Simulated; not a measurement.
# Ionisation potential and electron affinity of BiTeBr (2H monolayer (Janus)), part 2 of 2

Aim: where the band edges of BiTeBr (2H monolayer (Janus)) lie below the vacuum, level by level.

Density functionals and G0W0, plane waves, PAW, Coulomb interaction cut off across the vacuum. Known limits of the many-body steps: not at the basis limit; coarse mesh for a sheet; no spin-orbit coupling.

So far. Step 4 (PBE0, 3×3×1 mesh): The gap stands +1.28 eV against PBE. Step 5 (G0W0@PBE, 123 bands, 6×6×1 mesh): The gap on the mesh goes from 1.86 eV to 2.60 eV, a correction of +0.74 eV. Between the two edge states, bare exchange in place of the xc potential would open the gap by 4.81 eV, and correlation takes back 4.07 eV.

## Step 6: G0W0@PBE, 314 bands, 6×6×1 mesh

Level of this step: G0W0 on PBE, plane waves, PAW.

Another rung: the empty bands reach about as high as the screening cutoff, so the two stay in balance.

input.yaml

```yaml
crystal:
  lattice:
    - [4.2283714997, 0.0, 0.0]
    - [-2.1141857498, 3.6618771354, 0.0]
    - [0.0, 0.0, 30.9]
  atoms:
    - { symbol: Bi, position: [0.3333333333, 0.6666666667, 0.5025204869] }
    - { symbol: Te, position: [0.6666666667, 0.3333333333, 0.5623106309] }
    - { symbol: Br, position: [0.6666666667, 0.3333333333, 0.4376893691] }
  periodic: [true, true, false]
kpoints:
  mp_grid: { grid: [6, 6, 1] }
hamiltonian:
  xc: pbe
scf:
  occupations: { method: fixed }
gw:
  n_empty_bands: 295
  ecut_chi: 42.0
  qp_bands: [v2, c2]
  qp_kpoints: band_edges
  screening: { model: contour_deformation }
```

The run is started by

```bash
$ dft run input.yaml --threads 8 --pin off --max-ram 13824MiB --backend cpu --events-out ev --progress --plain --runs-dir out
```

Numbers of over 12 decimals in the logs are rounded to 6 here.

The log of the run:

```text
[...]
Crystal: 3 atoms, lattice volume = 478.449 Å³
Basis set: ecut = 420 eV, 9301 PW (Γ)
Bands: 23, of which v1, the nominal top of the filled ones, is band 19 counted from 1 (18 counted from 0)
Symmetry: 6 space group operations
[...]
k-points: 7 of 36 (time reversal used)
[...]
1    21     -3.4180   -10.1637    -2.9585   -13.8483  0.7288    -2.6702    -2.6918  root
[...]
6    18     -6.8787   -16.8791     1.9688   -14.5526  0.7053    -7.2415    -7.2364  root
     6    19     -6.7134   -17.3522     2.3107   -14.6422  0.6999    -7.1193    -7.1127  root
     6    20     -4.3892    -9.0938    -2.5621   -12.2113  0.7414    -3.8248    -3.8339  root
     6    21     -2.4793    -9.9892    -3.1970   -13.9203  0.7130    -1.7153    -1.7451  root
[key lines of the parts left out:]
SCF converged after 9 iterations
Free energy (F): -22160.831266 eV
Fermi energy:    -6.248097 eV
```

The job ended after 61 s (8 threads of Arm Neoverse V2, shared host; peak memory 5.8 GiB).

Numbers from this step:

```
bands summed                                 : 314
plane waves in the screening matrix          : 285
G0W0 gap on the mesh                         : 2.679 eV
k of the valence top                         : 0, 0, 0
k of the conduction bottom                   : 0.3333, 0.3333, 0
starting gap on the mesh                     : 1.859 eV
least direct G0W0 gap on the computed points : 3.153 eV
```

Against the run with 6×6×1 mesh, 104 empty bands, screening to 21 eV, the gap moves by +0.08 eV.

## Step 7: G0W0@PBE, 655 bands, 6×6×1 mesh

input.yaml, as its differences from that of step 6:

```diff
@@ -16,5 +16,6 @@
   occupations: { method: fixed }
+  convergence: { dr2_threshold: 1.0e-10 }
 gw:
-  n_empty_bands: 295
-  ecut_chi: 42.0
+  n_empty_bands: 636
+  ecut_chi: 70.0
   qp_bands: [v2, c2]
```

The log of the run:

```text
[...]
Crystal: 3 atoms, lattice volume = 478.449 Å³
Basis set: ecut = 420 eV, 9301 PW (Γ)
Bands: 23, of which v1, the nominal top of the filled ones, is band 19 counted from 1 (18 counted from 0)
Symmetry: 6 space group operations
[...]
k-points: 7 of 36 (time reversal used)
[...]
1    21     -3.4179   -10.1636    -3.1851   -13.8483  0.7257    -2.9090    -2.9184  root
[...]
6    18     -6.8786   -16.8791     1.7638   -14.5525  0.7014    -7.4548    -7.4414  root
     6    19     -6.7134   -17.3522     2.1010   -14.6422  0.6958    -7.3388    -7.3224  root
     6    20     -4.3892    -9.0938    -2.7350   -12.2113  0.7390    -4.0026    -4.0067  root
     6    21     -2.4792    -9.9891    -3.4127   -13.9203  0.7096    -1.9475    -1.9607  root
[key lines of the parts left out:]
SCF converged after 11 iterations
Free energy (F): -22160.831266 eV
Fermi energy:    -6.248026 eV
```

Wall time 4.7 min (8 threads); peak memory 11 GiB.

This step gave:

```yaml
bands_summed: 655
plane_waves_in_the_screening_matrix: 613
g0w0_gap_on_the_mesh: 2.768 eV
k_of_the_valence_top: 0, 0, 0
k_of_the_conduction_bottom: 0.3333, 0.3333, 0
starting_gap_on_the_mesh: 1.859 eV
least_direct_g0w0_gap_on_the_computed_points: 3.200 eV
```

Against the run with 6×6×1 mesh, 295 empty bands, screening to 42 eV, the gap moves by +0.09 eV.

## Step 8: G0W0@PBE, 1187 bands, 6×6×1 mesh

input.yaml, as its differences from that of step 7:

```diff
@@ -16,6 +16,5 @@
   occupations: { method: fixed }
-  convergence: { dr2_threshold: 1.0e-10 }
 gw:
-  n_empty_bands: 636
-  ecut_chi: 70.0
+  n_empty_bands: 1168
+  ecut_chi: 105.0
   qp_bands: [v2, c2]
```

The log of the run:

```text
[...]
Crystal: 3 atoms, lattice volume = 478.449 Å³
Basis set: ecut = 420 eV, 9301 PW (Γ)
Bands: 23, of which v1, the nominal top of the filled ones, is band 19 counted from 1 (18 counted from 0)
Symmetry: 6 space group operations
[...]
k-points: 7 of 36 (time reversal used)
[...]
1    21     -3.4180   -10.1637    -3.3448   -13.8483  0.7245    -3.0741    -3.0782  root
[...]
6    18     -6.8787   -16.8791     1.6111   -14.5526  0.6994    -7.6169    -7.5941  root
     6    19     -6.7134   -17.3522     1.9489   -14.6422  0.6938    -7.5013    -7.4745  root
     6    20     -4.3892    -9.0938    -2.8656   -12.2113  0.7379    -4.1356    -4.1373  root
     6    21     -2.4793    -9.9892    -3.5690   -13.9203  0.7082    -2.1114    -2.1172  root
[key lines of the parts left out:]
SCF converged after 9 iterations
Free energy (F): -22160.831266 eV
Fermi energy:    -6.248097 eV
```

Wall time 24 min (8 threads); peak memory 10 GiB; 2.8 h of CPU time.

Numbers from this step:

```
bands summed                                 : 1187
plane waves in the screening matrix          : 1203
G0W0 gap on the mesh                         : 2.802 eV
k of the valence top                         : 0, 0, 0
k of the conduction bottom                   : 0.3333, 0.3333, 0
starting gap on the mesh                     : 1.859 eV
least direct G0W0 gap on the computed points : 3.222 eV
```

Against the run with 6×6×1 mesh, 636 empty bands, screening to 70 eV, the gap moves by +0.03 eV.

## Step 9: Edges on one scale

Energies in eV below the vacuum level of the top face. Times are wall times on 8 threads of Arm Neoverse V2, shared host, good to a factor of about two.

| level | mesh | ionisation potential | electron affinity | difference | time |
| --- | --- | --- | --- | --- | --- |
| PBE | 6×6×1 | 5.65 | 3.79 | 1.86 | 3.3 s |
| HSE06 | 3×3×1 | 6.14 | 3.68 | 2.45 | 20 s |
| PBE0 | 3×3×1 | 6.49 | 3.35 | 3.14 | 19 s |
| G0W0@PBE, 123 bands | 6×6×1 | 5.62 | 3.02 | 2.60 | 16 s |
| G0W0@PBE, 314 bands | 6×6×1 | 5.91 | 3.23 | 2.68 | 61 s |
| G0W0@PBE, 655 bands | 6×6×1 | 6.17 | 3.40 | 2.77 | 4.7 min |
| G0W0@PBE, 1187 bands | 6×6×1 | 6.34 | 3.54 | 2.80 | 24 min |

## Step 10: Outcome

| Item | Value |
| --- | --- |
| PBE | IP 5.65 eV, EA 3.79 eV |
| HSE06 | IP 6.14 eV, EA 3.68 eV |
| PBE0 | IP 6.49 eV, EA 3.35 eV |
| G0W0@PBE, 1187 bands (short of the band limit) | IP 6.34 eV, EA 3.54 eV |
| estimated G0W0 limit | IP 6.54 eV, EA 3.70 eV |
| known limits | not at the basis limit; coarse mesh for a sheet; no spin-orbit coupling |

From 123 to 1187 bands the ionisation potential grows by +0.72 eV while the gap changes by +0.20 eV. A line in one over the bands estimates limits of 6.54 eV and 3.70 eV; the pair below gives 6.41 eV for the first, so the estimate is still climbing and is likely low. Against PBE, G0W0 at that limit moves the valence edge by −0.89 eV and the conduction edge by +0.09 eV. The sheet has a dipole: the vacuum levels of its two faces differ (by 1.20 eV in one of the runs), so the bottom face's values shift. Absolute G0W0 levels, the valence edge above all, usually converge more slowly with bands than the gap, and all values hold for this one mesh. Where an edge is built on 6p states of lead, bismuth or thallium, scalar-relativistic gaps usually stand too wide, by a few tenths to over one eV. The mesh in the plane is coarse for a sheet; gap and any exciton binding can still move on denser ones. The many-body steps are scalar-relativistic: spin-orbit coupling is not in them.

[Paths, hosts, dates, memory and timing lines, banners, echoed tables and standing remarks are left out of the program output.]

[Logs are printed without paths, hosts, clocks, repeated set-up lines and the standing remarks that a program may print on its own settings, such as how far it seeks lower states.]

[Runs of the session that timed out or met a known fault of the program may be left out.]

[Cells called generated may have been cut or substituted from an entry of the Crystallography Open Database or the Materials Project.]

[Hosts, paths, dates, database ids (printed as entryN), source tags and the programs' standing remarks are cut or masked in the printed files.]
